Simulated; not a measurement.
# Current across vacuum gaps: Hf(0001) / 4.75 Å vacuum / Hf(0001) and others, part 2 of 2

Aim: how fast does the conductance fall with the vacuum gap, starting from Hf(0001) / 4.75 Å vacuum / Hf(0001)?

unnamed code; plane-wave DFT, PBEsol, PAW files; density and current solved under bias between two reservoirs (Landauer), atoms on ideal sites; PAW set soft_1.

So far, I/V at the lowest positive bias, per cell (G₀): step 2 (gap of 4.75 Å) 0.0665; step 3 (another cell, gap 6.5 A, plane to plane) 0.0185.

**4. The sweep at 3.25 Å, gap 3.25 A, plane to plane**

The electrodes are moved to 3.25 Å; the physical settings stay.

The cell differs from the one that the last finished run ended in (c 66.020 → 62.770 Å).

File input.yaml:

```yaml
crystal:
  lattice:
    - [3.1967, 0.0, 0.0]
    - [-1.59835, 2.7684234083, 0.0]
    - [0.0, 0.0, 62.7702]
  atoms:
    - { symbol: Hf, position: [0.3333333333, 0.6666666667, 0.1115178859] }
    - { symbol: Hf, position: [0.6666666667, 0.3333333333, 0.1518061118] }
    - { symbol: Hf, position: [0.3333333333, 0.6666666667, 0.1920943378] }
    - { symbol: Hf, position: [0.6666666667, 0.3333333333, 0.2323825637] }
    - { symbol: Hf, position: [0.3333333333, 0.6666666667, 0.2726707896] }
    - { symbol: Hf, position: [0.6666666667, 0.3333333333, 0.3129590156] }
    - { symbol: Hf, position: [0.3333333333, 0.6666666667, 0.3532472415] }
    - { symbol: Hf, position: [0.6666666667, 0.3333333333, 0.3935354675] }
    - { symbol: Hf, position: [0.3333333333, 0.6666666667, 0.4338236934] }
    - { symbol: Hf, position: [0.6666666667, 0.3333333333, 0.4741119194] }
    - { symbol: Hf, position: [0.6666666667, 0.3333333333, 0.5258880806] }
    - { symbol: Hf, position: [0.3333333333, 0.6666666667, 0.5661763066] }
    - { symbol: Hf, position: [0.6666666667, 0.3333333333, 0.6064645325] }
    - { symbol: Hf, position: [0.3333333333, 0.6666666667, 0.6467527585] }
    - { symbol: Hf, position: [0.6666666667, 0.3333333333, 0.6870409844] }
    - { symbol: Hf, position: [0.3333333333, 0.6666666667, 0.7273292104] }
    - { symbol: Hf, position: [0.6666666667, 0.3333333333, 0.7676174363] }
    - { symbol: Hf, position: [0.3333333333, 0.6666666667, 0.8079056622] }
    - { symbol: Hf, position: [0.6666666667, 0.3333333333, 0.8481938882] }
    - { symbol: Hf, position: [0.3333333333, 0.6666666667, 0.8884821141] }
kpoints:
  mp_grid: { grid: [7, 7, 1] }
hamiltonian:
  xc: pbesol
  pseudopotentials: { kind: paw, paw: { folder: soft_1 }, xc_functional: pbe }
scf:
  occupations: { method: fermi_dirac, width: 0.1 }
  max_iter: 80
output:
  current_voltage:
    leads: [[4, 6], [14, 16]]
    bias: [0.6]
    kmesh: [20, 20]
    de: 0.036
    electrode_ends: [9, 10]
  write_potential: true
  write_density: true
  volumetric_format: npy
```

Command:

```sh
> dft run input.yaml --threads 4 --pin off --max-ram 15360MiB --backend cpu --events-out ev --progress --plain --runs-dir out
```

Numbers of over 12 decimals in the logs are rounded to 6 here.

The log of the run:

```text
[...]
Crystal: 20 atoms, lattice volume = 555.505 Å³
Basis set: ecut = 420 eV, 11009 PW (Γ)
Bands: 312, of which v1, the nominal top of the filled ones, is band 260 counted from 1 (259 counted from 0)
Symmetry: 12 space group operations
[...]
k-points: 8 of 49 (time reversal used)
[...]
k-point 2: bands = [... 256 lower, 13.1720, 13.2247, 13.3120, 13.5911, 13.5912, 13.9543, 14.0359, 14.0924, ... 48 higher]
  k-point 7: bands = [... 256 lower, 12.8635, 12.9895, 13.0200, 13.2086, 13.3859, 13.4103, 13.4517, 13.4975, ... 48 higher]
--- Current–voltage curve ---
[...]
electrodes : end at 29.76 and 33.01 Å
  density    : 381 bands, filled at a thermal energy of 1.000e-1 eV; current at 300 K
[...]
At 0 V the conductance is 1.4735e-5 S, 1.6650e14 S/m².
[key lines of the parts left out:]
SCF converged after 13 iterations
Free energy (F): -311973.247391 eV
Fermi energy:    13.690541 eV
```

The job ended after 16 min (4 threads of Arm Neoverse V1, shared host; peak memory 4.6 GiB; 59 min of CPU time).

Numbers from this step:

```
free energy                               : -311973.2474 eV
energy at zero smearing                   : -311972.9177 eV
Fermi energy                              : 13.69 eV
conductance at 0 V                        : 1.67e14 S/m²
conductance at 0 V per cell               : 0.1902 G₀
current at 0.6 V                          : 4.43e-6 A
voltage drop at 0.6 V                     : 0.4862 V
I/V at the lowest positive bias, per cell : 0.09520 G₀
```

Cell area 8.850 Å². Current through one cell, I against bias:

| bias (V) | current through one cell, I (μA) |
| --- | --- |
| 0.000 | 0 |
| 0.600 | 4.43 |

I/V at 0.6 V is 0.09520 G0 per cell, against 0.01850 at 6.5 Å. The conductance at 0 V is 2.0 times that: the 0 V transmission averaged over ±0.3 eV is 0.20; the step from there to 0.095 is the change of the transmission under bias.

By hand for the two widest gaps: β = ln(0.0665/0.0185) / (6.5 − 4.75) Å = 0.731 Å⁻¹, and ħ²β²/8m = 0.9525 eV Å² × β² = 0.510 eV.

**5. All levels side by side**

Times are for 4 threads of Arm Neoverse V1, shared host. Results by setting:

```
no.  gap (A, plane to plane)  I/V at the lowest positive bias, per cell (G₀)  current at 0.6 V (A)    time  memory (GiB)
  1                     3.25                                         0.09520               4.43e-6  16 min           4.6
  2                     4.75                                         0.06655               3.09e-6  17 min           5.2
  3                      6.5                                         0.01850               8.60e-7  17 min           4.8
```

The runs together. Transmission per spin at 0 V, zone mean against energy, zero at the Fermi level:

| energy (eV) | 3.25 | 4.75 | 6.5 |
| --- | --- | --- | --- |
| -0.288 | 0.0907 | 0.0969 | 0.0948 |
| -0.252 | 0.122 | 0.112 | 0.0965 |
| -0.216 | 0.122 | 0.0939 | 0.0966 |
| -0.180 | 0.138 | 0.0669 | 0.101 |
| -0.144 | 0.152 | 0.0947 | 0.110 |
| -0.108 | 0.156 | 0.111 | 0.113 |
| -0.072 | 0.159 | 0.124 | 0.102 |
| -0.036 | 0.165 | 0.116 | 0.103 |
| 0.000 | 0.189 | 0.154 | 0.0907 |
| 0.036 | 0.205 | 0.161 | 0.0753 |
| 0.072 | 0.229 | 0.184 | 0.0616 |
| 0.108 | 0.241 | 0.183 | 0.0655 |
| 0.144 | 0.248 | 0.171 | 0.0650 |
| 0.180 | 0.294 | 0.177 | 0.0694 |
| 0.216 | 0.313 | 0.196 | 0.0816 |
| 0.252 | 0.318 | 0.200 | 0.0744 |
| 0.288 | 0.338 | 0.237 | 0.0625 |

**6. Results**

- I/V at 0.6 V, gap 3.25 Å: 0.09520 G0 per cell
- I/V at 0.6 V, gap 4.75 Å: 0.06655 G0 per cell
- I/V at 0.6 V, gap 6.5 Å: 0.01850 G0 per cell
- decay constant β over all gaps: 0.510 Å⁻¹
- decay constant β between the two widest gaps: 0.731 Å⁻¹
- apparent barrier ħ²β²/8m from the widest gaps: 0.510 eV

**Reading.** Between the two widest gaps the current (at 0.6 V) falls by a factor of 2.1 per ångström (β = 0.73 Å⁻¹), an apparent barrier of 0.51 eV. The gaps are counted from plane to plane of nuclei. Over all gaps β is 0.51 Å⁻¹. That is far under a work function; overlap of the surface potentials can't be assumed to explain it, and resonant states of the two faces may carry the current. The conductance at 0 V is 2.0 times I/V at 3.25 Å, 2.2 times I/V at 4.75 Å and 4.7 times I/V at 6.5 Å. At 6.5 Å the 0 V transmission averaged over ±0.3 eV is 0.086; the step from there to 0.019 is the change of the transmission under bias. The decay is taken from the current. At 0.6 V the share of the bias that falls between the cuts in the two leads rises from 81 % at 3.25 Å to 91.5 % at 6.5 Å. On every other k-point the current at 4.75 Å differs by up to 19 % (at 0.6 V), so the mesh isn't converged. Spin-orbit coupling is left out, which matters for Hf.

[Logs are printed without paths, hosts, clocks, repeated set-up lines and the standing remarks that a program may print on its own settings, such as how far it seeks lower states.]

[Hosts, paths, dates, database ids (printed as entryN), source tags and the programs' standing remarks are cut or masked in the printed files.]
